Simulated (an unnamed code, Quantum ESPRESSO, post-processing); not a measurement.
# Charging Ru(0001), 4 layers, one monolayer of N on fcc sites, part 4 of 6

Wanted: the capacitance of Ru(0001), 4 layers, one monolayer of N on fcc sites by the effective screening medium.

Quantum ESPRESSO 7.5; plane-wave DFT, PBE, GBRV ultrasoft pseudopotentials; geometry by the unnamed code with PAW datasets.

So far. Step 6 (Ground state: charge 0.0095 e): The electrode's potential over the Fermi level goes from 7.125 to 8.284 eV, the far face's from 5.097 to 5.102 eV. Step 7 (SCF with pw.x: charge 0.0189 e): The electrode's potential over the Fermi level goes from 8.284 to 9.436 eV, the far face's from 5.102 to 5.102 eV.

**8. Self-consistent run: charge 0.0379 e**

q5.in reads:

```
&control
  prefix = 'q5'
  outdir = './out'
  pseudo_dir = './pseudo'
  calculation = 'scf'
  tprnfor = .true.
/
&system
  ibrav = 0
  nat = 5
  ntyp = 2
  ecutwfc = 40
  ecutrho = 200
  occupations = 'smearing'
  smearing = 'mv'
  degauss = 0.02
  assume_isolated = 'esm'
  esm_bc = 'bc3'
  tot_charge = 0.0379
/
&electrons
  conv_thr = 1e-08
  mixing_beta = 0.4
  electron_maxstep = 120
  mixing_mode = 'local-TF'
  startingpot = 'file'
/
ATOMIC_SPECIES
  Ru  101.0700  ru_pbe_v1.2.uspp.F.UPF
  N   14.0070  n_pbe_v1.2.uspp.F.UPF
CELL_PARAMETERS angstrom
  2.69999999998962 0.00000000000000 0.00000000000000
  1.34999999999481 2.33826859020899 0.00000000000000
  0.00000000000000 0.00000000000000 24.41520000000000
ATOMIC_POSITIONS crystal
  Ru  0.666666666667 0.666666666667 -0.027542969246
  Ru  -0.000000000000 -0.000000000000 0.060041814054
  Ru  0.666666666667 0.666666666667 0.146189998615
  Ru  -0.000000000000 -0.000000000000 0.244301787533
  N   0.333333333333 0.333333333333 0.293377367490
K_POINTS automatic
  12 12 1 0 0 0
```

Started as:

```console
> cp -r out/q4.save out/q5.save
> OMP_NUM_THREADS=1 mpirun -n 4 pw.x -nk 4 -in q5.in > q5.out
```

Output:

```text
[banner, memory and clock lines left out]
Program PWSCF v.7.5 starts
[...]
Message from routine setup:
[...]
number of electrons       =        68.96
     number of Kohn-Sham states=           41
     kinetic-energy cutoff     =      40.0000  Ry
     charge density cutoff     =     200.0000  Ry
[...]
number of k points=    19  Marzari-Vanderbilt smearing, width (Ry)=  0.0200
[...]
Dense  grid:    49851 G-vectors     FFT dimensions: (  24,  24, 216)
[...]
The initial density is read from file :
[...]
negative rho (up, down):  3.181E-01 0.000E+00
     Starting wfcs are   56 randomized atomic wfcs
[...]
negative rho (up, down):  3.197E-01 0.000E+00
[...]
estimated scf accuracy    <      11.76110110 Ry
[...]
negative rho (up, down):  3.189E-01 0.000E+00
[...]
estimated scf accuracy    <       0.73987387 Ry
[...]
negative rho (up, down):  3.187E-01 0.000E+00
[...]
estimated scf accuracy    <       0.02614817 Ry
[...]
negative rho (up, down):  3.187E-01 0.000E+00
[...]
estimated scf accuracy    <       0.01130054 Ry
[...]
negative rho (up, down):  3.185E-01 0.000E+00
[...]
estimated scf accuracy    <       0.00606771 Ry
[...]
negative rho (up, down):  3.185E-01 0.000E+00
[...]
estimated scf accuracy    <       0.02129070 Ry
[...]
negative rho (up, down):  3.183E-01 0.000E+00
[...]
estimated scf accuracy    <       0.01074336 Ry
[...]
negative rho (up, down):  3.182E-01 0.000E+00
[...]
estimated scf accuracy    <       0.01063794 Ry
[...]
negative rho (up, down):  3.183E-01 0.000E+00
[...]
estimated scf accuracy    <       0.00777645 Ry
[...]
negative rho (up, down):  3.182E-01 0.000E+00
[...]
estimated scf accuracy    <       0.00016542 Ry
[...]
negative rho (up, down):  3.182E-01 0.000E+00
[...]
estimated scf accuracy    <       0.00055066 Ry
[...]
negative rho (up, down):  3.180E-01 0.000E+00
[...]
estimated scf accuracy    <       0.00037981 Ry
[...]
negative rho (up, down):  3.180E-01 0.000E+00
[...]
estimated scf accuracy    <       0.00014255 Ry
[...]
negative rho (up, down):  3.180E-01 0.000E+00
[...]
estimated scf accuracy    <       0.00042298 Ry
[...]
negative rho (up, down):  3.181E-01 0.000E+00
[...]
estimated scf accuracy    <       0.00010698 Ry
[...]
negative rho (up, down):  3.181E-01 0.000E+00
[...]
estimated scf accuracy    <       0.00076986 Ry
[...]
negative rho (up, down):  3.181E-01 0.000E+00
[...]
estimated scf accuracy    <       0.00012505 Ry
[...]
negative rho (up, down):  3.182E-01 0.000E+00
[...]
estimated scf accuracy    <       0.00009212 Ry
[...]
negative rho (up, down):  3.182E-01 0.000E+00
[...]
estimated scf accuracy    <       0.00000211 Ry
[...]
negative rho (up, down):  3.182E-01 0.000E+00
[...]
estimated scf accuracy    <       0.00001031 Ry
[...]
negative rho (up, down):  3.182E-01 0.000E+00
[...]
estimated scf accuracy    <       0.00002071 Ry
[...]
negative rho (up, down):  3.182E-01 0.000E+00
[...]
estimated scf accuracy    <       0.00001495 Ry
[...]
negative rho (up, down):  3.182E-01 0.000E+00
[...]
estimated scf accuracy    <       0.00002504 Ry
[...]
negative rho (up, down):  3.182E-01 0.000E+00
[...]
estimated scf accuracy    <       0.00000049 Ry
[...]
negative rho (up, down):  3.182E-01 0.000E+00
[...]
estimated scf accuracy    <       0.00000042 Ry
[...]
negative rho (up, down):  3.182E-01 0.000E+00
[...]
estimated scf accuracy    <       0.00000023 Ry
[...]
negative rho (up, down):  3.182E-01 0.000E+00
[...]
estimated scf accuracy    <       0.00000009 Ry
[...]
negative rho (up, down):  3.182E-01 0.000E+00
[...]
estimated scf accuracy    <       0.00000002 Ry
[...]
negative rho (up, down):  3.182E-01 0.000E+00
[...]
estimated scf accuracy    <       0.00000003 Ry
[...]
negative rho (up, down):  3.182E-01 0.000E+00
[...]
estimated scf accuracy    <       0.00000001 Ry
[...]
negative rho (up, down):  3.182E-01 0.000E+00
[...]
the Fermi energy is   -11.7806 ev
!    total energy              =    -796.95676220 Ry
     estimated scf accuracy    <          7.3E-09 Ry
     smearing contrib. (-TS)   =       0.00147246 Ry
     internal energy E=F+TS    =    -796.95823466 Ry
[...]
one-electron contribution =  -77810.87952273 Ry
     hartree contribution      =   38868.91805126 Ry
     xc contribution           =    -108.83618248 Ry
     ewald contribution        =   38253.83941930 Ry
     convergence has been achieved in  31 iterations
     negative rho (up, down):  3.182E-01 0.000E+00
[...]
Total force =     0.038883     Total SCF correction =     0.000852
[...]
```

Numbers from this step:

| Item | Value |
| --- | --- |
| Fermi energy | -11.78 eV |
| slope of the potential above | 1.089 eV/Å |
| vacuum line at the upper end of the cell, over the Fermi level | 11.78 eV |

The electrode's potential over the Fermi level goes from 9.436 to 11.782 eV, the far face's from 5.102 to 5.102 eV.

Gauss's law asks for a slope of 180.95 q/A = 1.086 eV/Å in the gap; the run gives 1.089.

Each curve counts from the Fermi level of its own run.

The potential energy (potential at -0.0189 e) oscillates, so the rows of the table below give means over windows of 1 Å about each position, cut where the curve ends. Its maxima inside the range that stand out by 2 % of the span (Å: eV): 0.3: -1.97, 2.5: -2.40, 4.8: -0.00301, 6.8: -10.1, 8.7: 6.58. Its minima: -0.7: -48.8, 1.5: -49.3, 3.6: -48.6, 6.0: -49.8, 7.1: -12.3.

The runs together. The potential energy by z; means over each step:

```
z (Å)  potential at -0.0189 e (eV)  potential at -0.0095 e (eV)  potential at 0 e (eV)  potential at 0.0095 e (eV)  potential at 0.0189 e (eV)  potential at 0.0379 e (eV)
  -12                         5.10                         5.10                   5.10                        5.10                        5.10                        5.10
  -11                         5.10                         5.10                   5.10                        5.10                        5.10                        5.10
  -10                         5.10                         5.10                   5.10                        5.10                        5.10                        5.10
   -9                         5.10                         5.10                   5.10                        5.10                        5.10                        5.10
   -8                         5.10                         5.10                   5.10                        5.10                        5.10                        5.10
   -7                         5.10                         5.10                   5.10                        5.10                        5.10                        5.10
   -6                         5.10                         5.10                   5.10                        5.10                        5.10                        5.10
   -5                         5.09                         5.10                   5.10                        5.10                        5.10                        5.10
   -4                         5.08                         5.08                   5.08                        5.08                        5.08                        5.08
   -3                         4.86                         4.86                   4.86                        4.86                        4.86                        4.86
   -2                         2.13                         2.13                   2.13                        2.13                        2.13                        2.13
   -1                        -28.4                        -28.4                  -28.4                       -28.4                       -28.4                       -28.4
    0                        -13.7                        -13.7                  -13.7                       -13.7                       -13.7                       -13.7
    1                        -23.2                        -23.2                  -23.2                       -23.2                       -23.2                       -23.2
    2                        -20.2                        -20.2                  -20.2                       -20.2                       -20.2                       -20.2
    3                        -18.4                        -18.4                  -18.4                       -18.4                       -18.4                       -18.4
    4                        -24.4                        -24.4                  -24.4                       -24.4                       -24.4                       -24.4
    5                        -4.47                        -4.47                  -4.47                       -4.47                       -4.48                       -4.48
    6                        -36.6                        -36.6                  -36.6                       -36.6                       -36.6                       -36.6
    7                        -10.7                        -10.7                  -10.7                       -10.7                       -10.6                       -10.6
    8                         4.10                         4.17                   4.24                        4.32                        4.39                        4.55
    9                         6.49                         6.76                   7.05                        7.34                        7.63                        8.24
   10                         6.03                         6.57                   7.12                        7.68                        8.24                        9.38
   11                         5.49                         6.30                   7.12                        7.95                        8.78                        10.5
   12                         5.06                         6.09                   7.12                        8.17                        9.21                        11.3
```

**9. Potential against charge, and the capacitance**

This step gave:

```
mean capacitance (straight-line fit) : 2.076 μF/cm²
effective gap ε₀/C                   : 4.266 Å
```

Electrode's potential less the Fermi level against charge of the slab:

```
charge of the slab (1e13 e/cm²)  electrode's potential less the Fermi level (eV)
                          -2.99                                             4.84
                          -1.50                                             5.97
                           0.00                                             7.12
                           1.50                                             8.28
                           2.99                                             9.44
                           6.00                                             11.8
```

The differential capacitance by charge of the slab:

```
charge of the slab (1e13 e/cm²)  differential capacitance (μF/cm²)
                          -2.25                               2.11
                          -0.75                               2.09
                           0.75                               2.08
                           2.25                               2.07
                           4.50                               2.06
```

**10. SCF with pw.x: constant Fermi level -3.5 eV**

GC-SCF turns the question round: the Fermi level is set (gcscf_mu, against the electrode) and the charge is found.

mu0.in is the input of step 8 with these lines changed:

```diff
@@ -1,3 +1,3 @@
 &control
-  prefix = 'q5'
+  prefix = 'mu0'
   outdir = './out'
@@ -18,10 +18,14 @@
   esm_bc = 'bc3'
-  tot_charge = 0.0379
+  lgcscf = .true.
+  gcscf_mu = -3.5
+  gcscf_conv_thr = 0.001
 /
 &electrons
-  conv_thr = 1e-08
-  mixing_beta = 0.4
-  electron_maxstep = 120
-  mixing_mode = 'local-TF'
-  startingpot = 'file'
+  conv_thr = 1e-09
+  mixing_beta = 0.2
+  electron_maxstep = 160
+  mixing_mode = 'TF'
+  diagonalization = 'rmm-davidson'
+  diago_rmm_conv = .false.
+  diago_full_acc = .true.
 /
```

Started as:

```console
> OMP_NUM_THREADS=1 mpirun -n 4 pw.x -nk 4 -in mu0.in > mu0.out
```

Output:

```text
[banner, memory and clock lines left out]
Program PWSCF v.7.5 starts

          URL

     Message from routine iosys:
     eigenvalues have to be converged: diago_rmm_conv=.TRUE.
     Message from routine setup:
     using ibrav=0 with symmetry is DISCOURAGED, use correct ibrav instead

     G-vector sticks info

     bravais-lattice index     =            0
     lattice parameter (alat)  =       5.1023  a.u.
     unit-cell volume          =    1040.1957 (a.u.)^3
     number of atoms/cell      =            5
     number of atomic types    =            2
     number of electrons       =        69.00
     number of Kohn-Sham states=           42
     kinetic-energy cutoff     =      40.0000  Ry
     charge density cutoff     =     200.0000  Ry
     scf convergence threshold =      1.0E-09
     mixing beta               =       0.2000
     number of iterations used =            8  TF        mixing
     Exchange-correlation= SLA  PW   PBE  PBE
                           (   1   4   3   4   0   0   0)

     Effective Screening Medium Method
     Boundary Conditions: Vacuum-Slab-Metal
     total charge in unit cell        =   0.0000
     grid points for fit at edges     =        4

     >>>>> Grand-Canonical SCF is activated <<<<<
     Initial Total Charge  =     0.000000 e
     Target Fermi Energy   =    -3.500000 eV
     Thr. of Fermi Energy  =     0.001000 eV
     Wave-shift of Kerker  =     0.400000 bohr^-1
     Wave-shift of Hartree =     1.500000 bohr^-1
     Mixing Rate of Fermi  =     0.050000

     celldm(1)=   5.102261  celldm(2)=   0.000000  celldm(3)=   0.000000
     celldm(4)=   0.000000  celldm(5)=   0.000000  celldm(6)=   0.000000

     crystal axes: (cart. coord. in units of alat)
               a(1) = (   1.000000   0.000000   0.000000 )
               a(2) = (   0.500000   0.866025   0.000000 )
               a(3) = (   0.000000   0.000000   9.042667 )

     reciprocal axes: (cart. coord. in units 2 pi/alat)
               b(1) = (  1.000000 -0.577350  0.000000 )
               b(2) = (  0.000000  1.154701  0.000000 )
               b(3) = (  0.000000  0.000000  0.110587 )

     PseudoPot. # 1 for Ru read from file:
     ./pseudo/ru_pbe_v1.2.uspp.F.UPF
     Pseudo is Ultrasoft + core correction, Zval = 16.0
     Generated by new atomic code, or converted to UPF format
     Using radial grid of  967 points,  6 beta functions with:
                l(1) =   0
                l(2) =   0
                l(3) =   1
                l(4) =   1
                l(5) =   2
                l(6) =   2
     Q(r) pseudized with  8 coefficients,  rinner =    1.300   1.300   1.300
                                                       1.300   1.300

     PseudoPot. # 2 for N  read from file:
     ./pseudo/n_pbe_v1.2.uspp.F.UPF
     Pseudo is Ultrasoft + core correction, Zval =  5.0
[...]
4        Ru     tau(   4) = (   0.0000000   0.0000000   2.2091396  )
         5        N      tau(   5) = (   0.5000000   0.2886751   2.6529137  )

     number of k points=    19  Marzari-Vanderbilt smearing, width (Ry)=  0.0200
                       cart. coord. in units 2pi/alat
        k(    1) = (   0.0000000   0.0000000   0.0000000), wk =   0.0138889
        k(    2) = (   0.0000000   0.0962250   0.0000000), wk =   0.0833333
        k(    3) = (   0.0000000   0.1924501   0.0000000), wk =   0.0833333
        k(    4) = (   0.0000000   0.2886751   0.0000000), wk =   0.0833333
        k(    5) = (   0.0000000   0.3849002   0.0000000), wk =   0.0833333
        k(    6) = (   0.0000000   0.4811252   0.0000000), wk =   0.0833333
        k(    7) = (   0.0000000  -0.5773503   0.0000000), wk =   0.0416667
        k(    8) = (   0.0833333   0.1443376   0.0000000), wk =   0.0833333
        k(    9) = (   0.0833333   0.2405626   0.0000000), wk =   0.1666667
        k(   10) = (   0.0833333   0.3367877   0.0000000), wk =   0.1666667
        k(   11) = (   0.0833333   0.4330127   0.0000000), wk =   0.1666667
        k(   12) = (   0.0833333  -0.6254628   0.0000000), wk =   0.1666667
        k(   13) = (   0.1666667   0.2886751   0.0000000), wk =   0.0833333
        k(   14) = (   0.1666667   0.3849002   0.0000000), wk =   0.1666667
        k(   15) = (   0.1666667  -0.6735753   0.0000000), wk =   0.1666667
        k(   16) = (   0.1666667  -0.5773503   0.0000000), wk =   0.0833333
        k(   17) = (   0.2500000  -0.7216878   0.0000000), wk =   0.0833333
        k(   18) = (   0.2500000  -0.6254628   0.0000000), wk =   0.1666667
        k(   19) = (   0.3333333  -0.5773503   0.0000000), wk =   0.0277778

     Dense  grid:    49851 G-vectors     FFT dimensions: (  24,  24, 216)

     Smooth grid:    35519 G-vectors     FFT dimensions: (  24,  24, 192)

     Initial potential from superposition of free atoms

     starting charge      64.9999, renormalised to      69.0000

     negative rho (up, down):  3.238E-01 0.000E+00
     Starting wfcs are   56 randomized atomic wfcs

     Self-consistent Calculation

     iteration #  1     ecut=    40.00 Ry     beta= 0.20
     Davidson diagonalization with overlap
     ethr =  1.00E-05,  avg # of iterations =109.3

     negative rho (up, down):  3.359E-01 0.000E+00

     total energy              =    -685.25617604 Ry
     estimated scf accuracy    <      18.41761239 Ry

     total charge of GC-SCF    =      -0.07684451 e
     the Fermi energy          =     -28.40834223 eV
                        (error :      24.90834223 eV)

     iteration #  2     ecut=    40.00 Ry     beta= 0.20
     Davidson diagonalization with overlap
     ethr =  1.00E-05,  avg # of iterations =136.3

     negative rho (up, down):  3.399E-01 0.000E+00

     total energy              =    -799.77491166 Ry
     estimated scf accuracy    <      17.14063690 Ry

     total charge of GC-SCF    =      -0.06255883 e
     the Fermi energy          =      16.62492295 eV
                        (error :      20.12492295 eV)

     iteration #  3     ecut=    40.00 Ry     beta= 0.20
     RMM-DIIS diagonalization
     c_bands:  7 eigenvalues not converged
[MPI's abort notice left out]

"abort". This may have caused other processes in the application to be
terminated by signals sent by prterun (as reported here).
```

The run ended with an error.

(Continued in part 5 of 6.)

[Logs are printed without paths, hosts, clocks, repeated set-up lines and the standing remarks that a program may print on its own settings, such as how far it seeks lower states.]

[Hosts, paths, dates, database ids (printed as entryN), source tags and the programs' standing remarks are cut or masked in the printed files.]

[Maps of the electrostatic potential energy from the unnamed code leave out the sawtooth potential of an applied field or a dipole correction, so their vacuum need not be flat; planar profiles and work functions include it.]
